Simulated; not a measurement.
# BaPtO3 (cubic perovskite) (Pm-3m): Hubbard U and Hund's J by constrained RPA

How strongly is the local Coulomb interaction screened in BaPtO3 (cubic perovskite) (Pm-3m)?

Calculated with an electronic-structure code; non-magnetic LDA, then constrained RPA, plane waves, PAW.

The structure was built from a prototype and need not be the compound's stable phase.

### Step 1. The starting structure

It takes space group Pm-3m (No. 221, cubic). Conventional cell: a = 4.009 Å, b = 4.009 Å, c = 4.009 Å, α = 90.00°, β = 90.00°, γ = 90.00°. Nearest to Ba lie 12 O at 2.83 Å. Nearest to Pt lie 6 O at 2.00 Å. Nearest to O lie 2 Pt at 2.00 Å and 4 Ba at 2.83 Å. Farther neighbours and most contacts between anions are not listed.

The structure was relaxed with LDA. The structure type comes from a generator and need not be one that this composition takes. The structure was generated from a model, not taken from a measurement. The runs that relaxed it are not among those shown. The program's search for lower electronic states was switched off, so nothing shows that the state found is the lowest. Spin-orbit coupling is left out unless a step names it. The default PAW set here is soft_2. Its files were made with PBE.

### Step 2. LDA bands and orbital weights

This step: DFT, LDA, plane waves, PAW.

The input, input.yaml:

```yaml
crystal:
  lattice:
    - [0.0, -4.00869695, 0.0]
    - [0.0, 0.0, 4.00869695]
    - [-4.00869695, 0.0, 0.0]
  atoms:
    - { symbol: Ba, position: [0.0, 0.0, 0.0] }
    - { symbol: Pt, position: [0.5, 0.5, 0.5] }
    - { symbol: O, position: [0.5, 0.5, 0.0] }
    - { symbol: O, position: [0.5, 0.0, 0.5] }
    - { symbol: O, position: [0.0, 0.5, 0.5] }
kpoints:
  mp_grid: { grid: [8, 8, 8] }
  band_path:
    path:
      - [[0.0, 0.0, 0.0], [0.0, 0.5, 0.0], [0.5, 0.5, 0.0], [0.0, 0.0, 0.0], [0.5, 0.5, 0.5], [0.0, 0.5, 0.0]]
      - [[0.5, 0.5, 0.5], [0.5, 0.5, 0.0]]
    npoints: 10
hamiltonian:
  xc: lda
scf:
  occupations: { method: gaussian, width: 0.08 }
  n_extra_bands: 19
  max_iter: 150
  lower_state_search: "off"
output:
  eigenvalues: true
  forces: true
  stress: true
  fatbands: true
  write_density: true
  write_potential: true
  elf: true
  volumetric_format: npy
```

Launch:

```console
$ dft run input.yaml --threads 4 --pin off --max-ram 9216MiB --backend cpu --events-out ev --progress --plain --runs-dir out
```

Numbers of over 12 decimals in the logs are rounded to 6 here.

What it wrote:

```text
scf.n_extra_bands = 19 over 23 filled bands (N_el = 46.0): the run solves 42 bands
Engine: dft, aarch64-unknown-linux-gnu
Pseudopotentials: kind: paw
Pseudopotential: Ba, paw, valence charge 10, recommended cutoff 420 eV (normal), Ba.paw
Pseudopotential: Pt, paw, valence charge 18, recommended cutoff 420 eV (normal), Pt.paw
Pseudopotential: O, paw, valence charge 6, recommended cutoff 420 eV (normal), O.paw
Functional definition: SPW92
  exchange = slater_x
  correlation = pw_c
Crystal: 5 atoms, lattice volume = 64.418 Å³
Basis set: ecut = 420 eV, 1237 PW (Γ)
Bands: 42, of which v1, the nominal top of the filled ones, is band 23 counted from 1 (22 counted from 0)
Symmetry: 48 space group operations
Space group: Pm-3m (ITA 221), of the structure as read, at distance tolerance 4.0e-5 Å
k-points: 35 of 512
Non-local potential: Ba, projectors of the file, l = 0: 3, l = 1: 2, l = 2: 2, l = 3: 2
Non-local potential: Pt, projectors of the file, l = 0: 3, l = 1: 2, l = 2: 2, l = 3: 1
Non-local potential: O, projectors of the file, l = 0: 2, l = 1: 2, l = 2: 1
PAW form: soft (Blöchl's): semilocal exchange-correlation on the pseudo side does not see the compensation charge
PAW frozen core: Ba, regenerated for the run's functional, and the local potential with it (the file was generated under x = pbe(κ = 0.804, μ = 0.219515), c = pbe(β = 0.066725))
PAW frozen core: Pt, regenerated for the run's functional, and the local potential with it (the file was generated under x = pbe(κ = 0.804, μ = 0.219515), c = pbe(β = 0.066725))
PAW frozen core: O, regenerated for the run's functional, and the local potential with it (the file was generated under x = pbe(κ = 0.804, μ = 0.219515), c = pbe(β = 0.066725))
PAW one-centre angular grid: Ba, 194 points (default); XC on 64 Gauss nodes
PAW one-centre angular grid: Pt, 590 points (default); XC on 64 Gauss nodes
PAW one-centre angular grid: O, 110 points (default); XC on 64 Gauss nodes
Initial density: superposition of atomic densities (neutral atoms: chi_scale 0, normalization atom), corrected by the library's trained network
Initial wavefunctions: pseudopotential atomic-orbital guess
Functional: x = slater, c = lda
SCF iter   1: F=—  HF=-19690.158121 eV  |F-HF|=—  |Δ(HF+E_count)|=         —  Δρ=2.31e-2  dr2=3.16e-1  ethr=1.77e-3  ⟨swp⟩=6.7  Hψ=7385  notcnv=0  defer=241
preconditioner: auto → Kerker (q_TF=auto, 2.579 Å⁻¹)  [metal: Δε(μ)=0.025 eV  Ē_g=17.348 eV  σ=0.080 eV  W_gap=0.17  n_scr=18 (ndim 8)  ℏωp=28.5 eV  f_vac=0.000  D(μ)=3.44/eV (n_scr^D=26)]
SCF iter   2: F=—  HF=-19690.107238 eV  |F-HF|=—  |Δ(HF+E_count)|=   5.09e-2  Δρ=1.25e-2  dr2=1.01e-1  ethr=6.87e-4  ⟨swp⟩=1.9  Hψ=1936  notcnv=0  defer=372
SCF iter   3: F=—  HF=-19690.084375 eV  |F-HF|=—  |Δ(HF+E_count)|=   2.29e-2  Δρ=1.85e-3  dr2=9.62e-4  ethr=2.19e-4  ⟨swp⟩=2.0  Hψ=1902  notcnv=0  defer=379
SCF iter   4: F=—  HF=-19690.084112 eV  |F-HF|=—  |Δ(HF+E_count)|=   2.63e-4  Δρ=5.19e-4  dr2=1.57e-4  ethr=2.09e-6  ⟨swp⟩=2.3  Hψ=1842  notcnv=0  defer=379
SCF iter   5: F=—  HF=-19690.084077 eV  |F-HF|=—  |Δ(HF+E_count)|=   3.57e-5  Δρ=1.47e-4  dr2=1.73e-5  ethr=3.42e-7  ⟨swp⟩=2.2  Hψ=1588  notcnv=0  defer=379
SCF iter   6: F=—  HF=-19690.084070 eV  |F-HF|=—  |Δ(HF+E_count)|=   6.26e-6  Δρ=3.84e-5  dr2=1.45e-6  ethr=3.76e-8  ⟨swp⟩=2.0  Hψ=1635  notcnv=0  defer=379
SCF iter   7: F=—  HF=-19690.084070 eV  |F-HF|=—  |Δ(HF+E_count)|=   4.61e-7  Δρ=1.04e-5  dr2=1.43e-7  ethr=3.16e-9  ⟨swp⟩=2.4  Hψ=1697  notcnv=0  defer=379
SCF iter   8: F=-19690.084070 eV  HF=-19690.084070 eV  |F-HF|=5.80e-9  |Δ(HF+E_count)|=   4.98e-8  Δρ=3.17e-6  dr2=7.29e-9  ethr=2.17e-10  ⟨swp⟩=14.7  Hψ=10600  notcnv=0
SCF 1 converged in 8 iterations: F = -19690.084070 eV  dr2 = 7.29e-9
  greatest PAW one-centre occupation: 1.000 electrons in one spin orbital (limit 2), on the Pt atom at site 1 (counted from 0), in its partial waves of l = 0
NSCF: frozen V_eff on 62 k-points
SCF converged after 8 iterations
Free energy (F): -19690.084070 eV
Harris-Foulkes:  -19690.084070 eV  (|F-HF|=5.80e-9)
Internal energy: -19690.074219 eV  (E = F + TS)
E sigma→0 (E₀):  -19690.079144 eV
Entropy (-TS):   -0.009851 eV (-1.970 meV/atom)
Fermi energy:    12.964642 eV
--- Per-component energies (eV) ---
  E_band       = -238.068138
  E_kinetic    = 1329.449725
  E_local      = -3522.499724  (includes V_loc(G=0)·N_el)
  E_nonlocal   = 417.591575
  E_hartree    = 1349.064093
  E_xc         = -645.573861
  E_vxc        = -719.326153  (∫ρ·V_xc dr)
  E_paw        = -14675.318613  (= ΣΔE_a)
  E_vpaw       = -441.423960  (= ΣTr[D̂ρ^β])
  E_aug_tail   = 0.007640  (compensation charges beyond the density's cutoff)
  E_ewald      = -3943.832203
  E_core_change = 1.037150  (= ΣΔE_core)
  E_smearing   = -0.009851  (= −TS)
  E_closure    = -0.000000  (closes the sum)
  Σ components = -19690.084070   (vs F -19690.084070, Δ=0.00e0)
--- Forces (eV/Å), atoms counted from 1 ---
  atom   1  Ba    -0.00000000    -0.00000000     0.00000000
  atom   2  Pt    -0.00000000    -0.00000000     0.00000000
  atom   3  O     -0.00000000    -0.00000000     0.00000000
  atom   4  O     -0.00000000     0.00000000    -0.00000000
  atom   5  O     -0.00000000     0.00000000     0.00000000
  max |Σ_I F_I| component: 1.33e-28 eV/Å
--- Stress (GPa, compression-positive) ---
        0.059223      -0.000000       0.000000
       -0.000000       0.059223      -0.000000
        0.000000      -0.000000       0.059223
  P = ⅓ Tr σ = 0.0592 GPa (0.592 kbar)
--- Band table (eV; the first three rows and the last of 35) ---
  k-point 0: bands = [... 19 lower, 10.4891, 11.2363, 11.2363, 11.2363, 11.7732, 11.7732, 16.9432, 16.9432, ... 15 higher]
  k-point 1: bands = [... 19 lower, 10.7141, 10.7141, 11.3712, 11.3712, 11.7746, 12.8011, 17.2175, 17.2364, ... 15 higher]
  k-point 2: bands = [... 19 lower, 10.6962, 10.6962, 11.7775, 11.9757, 11.9757, 13.8801, 17.8920, 18.0041, ... 15 higher]
  k-point 34: bands = [... 19 lower, 11.6290, 13.5013, 13.5013, 13.5013, 18.0991, 18.0991, 18.3884, 18.3884, ... 15 higher]
```

The job ended after 3.5 s (4 threads of Arm Neoverse V2, shared host; peak memory 0.41 GiB; 12 s of CPU time).

Numbers from this step:

* pressure: 0.05922 GPa

The electronic bands at the labelled points (eV, zero at the Fermi level):

```
    point  band 20  band 21  band 22  band 23  band 24  band 25  band 26  band 27
        Γ    -2.48    -1.73    -1.73    -1.73    -1.19    -1.19     3.98     3.98
  halfway    -2.27    -2.27    -1.19    -0.99    -0.99     0.92     4.93     5.04
        X    -2.45    -2.45    -1.18    -0.15    -0.15     1.68     5.98     6.50
  halfway    -2.01    -1.23    -0.27    -0.25    -0.08     3.52     6.48     7.33
        M    -1.38    -0.33    -0.33    -0.09     0.08     5.13     6.65     7.15
  halfway    -1.93    -1.14    -1.11    -1.01    -0.19     2.49     5.56     6.07
        Γ    -2.48    -1.73    -1.73    -1.73    -1.19    -1.19     3.98     3.98
  halfway    -1.94    -0.99    -0.67    -0.67     2.46     2.46     6.28     6.28
        R    -1.34     0.54     0.54     0.54     5.13     5.13     5.42     5.42
  halfway    -1.92    -0.59    -0.19     0.00     2.41     3.85     6.91     6.98
        X    -2.45    -2.45    -1.18    -0.15    -0.15     1.68     5.98     6.50
jump to R    -1.34     0.54     0.54     0.54     5.13     5.13     5.42     5.42
  halfway    -1.36     0.10     0.10     0.20     2.96     5.13     6.06     6.75
        M    -1.38    -0.33    -0.33    -0.09     0.08     5.13     6.65     7.15
```

Of the projections kept (Pt 5d, O 2p), the largest for each band there; the rest of the weight can lie on other orbitals:

| point | band 20 | band 21 | band 22 | band 23 | band 24 | band 25 | band 26 | band 27 |
| --- | --- | --- | --- | --- | --- | --- | --- | --- |
| Γ | O 2p 0.98 | O 2p 0.95 | O 2p 0.95 | O 2p 0.95 | Pt 5d 0.79 | Pt 5d 0.79 | Pt 5d 0.01 | Pt 5d 0.01 |
| X | O 2p 0.97 | O 2p 0.97 | Pt 5d 0.80 | O 2p 0.63 | O 2p 0.63 | Pt 5d 0.46 | O 2p 0.07 | O 2p 0.08 |
| M | O 2p 0.99 | O 2p 0.57 | O 2p 0.57 | Pt 5d 0.50 | Pt 5d 0.62 | O 2p 0.56 | O 2p 0.08 | O 2p 0.07 |
| Γ | O 2p 0.98 | O 2p 0.95 | O 2p 0.95 | O 2p 0.95 | Pt 5d 0.79 | Pt 5d 0.79 | Pt 5d 0.01 | Pt 5d 0.01 |
| R | O 2p 0.99 | O 2p 0.56 | O 2p 0.56 | O 2p 0.56 | O 2p 0.56 | O 2p 0.56 | - | - |
| X | O 2p 0.97 | O 2p 0.97 | Pt 5d 0.80 | O 2p 0.63 | O 2p 0.63 | Pt 5d 0.46 | O 2p 0.07 | O 2p 0.08 |

Valence density in the ac plane at fractional y = 0.500, with atoms of Pt and O within 0.2 Å of it. It is the smooth field of the valence electrons, not physical close to the nuclei.

Values in e/Å³, 14 rows by 14 columns, each cell a mean:
```
 0  0  0  0  1  2  5  5  4  2  0  0  0  0
 0  0  0  0  0  1  2  3  2  1  0  0  0  0
 0  0  0  0  0  1  1  1  1  0  0  0  0  0
 0  0  0  0  0  1  1  1  1  1  0  0  0  0
 2  1  1  0  1  2  4  4  3  2  1  0  1  2
 5  3  1  1  2  4  8  9  7  3  1  1  2  4
 7  5  2  1  2  5 10 11  9  4  1  1  3  5
 6  4  1  1  2  5 10 10  8  4  1  1  2  5
 3  2  1  0  1  3  5  5  4  2  1  1  1  2
 1  1  0  0  1  1  2  2  2  1  0  0  0  1
 0  0  0  0  0  0  1  1  1  0  0  0  0  0
 0  0  0  0  0  1  1  2  1  1  0  0  0  0
 0  0  0  0  1  2  4  5  3  1  0  0  0  0
 0  0  0  0  1  3  6  7  5  2  0  0  0  0
```
Columns run along a (4.0 Å), rows up along c (4.0 Å). Atoms in or near the plane, at fractional coordinates: Pt at (0.50, 0.50), O at (0.50, 0.00), O at (0.00, 0.50).

Electrostatic potential energy in the ac plane at fractional y = 0.500, with atoms of Pt and O within 0.2 Å of it. With pseudopotentials it is smooth inside the atoms' cores, unlike the true potential.

Values in eV, 14 rows by 14 columns, each cell a mean:
```
 16  16  17  17  13  -7 -30 -36 -22   0  17  17  16  16
 16  17  17  17  15   6 -14 -19  -7  10  16  17  17  16
 17  17  17  16  14  12   7   5   9  12  15  16  17  17
 17  16  16  15  11   4  -6  -9  -2   6  13  15  16  17
 -5   2  13  11   0 -20 -42 -47 -35 -14   6  12  10   0
-27 -20   3   8 -14 -41 -61 -63 -56 -35  -2   9  -7 -22
-44 -32  -8   4 -23 -53 -64 -64 -63 -47  -9   5 -19 -36
-36 -27  -3   6 -19 -48 -64 -64 -61 -42  -6   7 -14 -30
-12  -5  11  11  -3 -26 -48 -53 -41 -20   4  12   6  -7
 12  14  15  14   8  -3 -19 -23 -14   0  11  14  15  13
 16  17  17  16  14  11   6   4   8  11  15  16  17  17
 16  17  17  17  15  11  -3  -8   3  13  16  17  17  17
 16  16  17  17  14  -5 -27 -32 -20   2  16  17  17  16
 16  16  16  16  12 -12 -36 -44 -27  -5  17  17  16  16
```
Columns run along a (4.0 Å; values clipped at the 3rd and 97th percentile), rows up along c (4.0 Å). Atoms in or near the plane, at fractional coordinates: Pt at (0.50, 0.50), O at (0.50, 0.00), O at (0.00, 0.50).

[end of part 1 of 2]

[Paths, hosts, dates, memory and timing lines, banners, echoed tables and standing remarks are left out of the program output.]

[Logs are printed without paths, hosts, clocks, repeated set-up lines and the standing remarks that a program may print on its own settings, such as how far it seeks lower states.]

[Runs of the session that timed out or met a known fault of the program may be left out.]

[Hosts, paths, dates, database ids (printed as entryN), source tags and the programs' standing remarks are cut or masked in the printed files.]
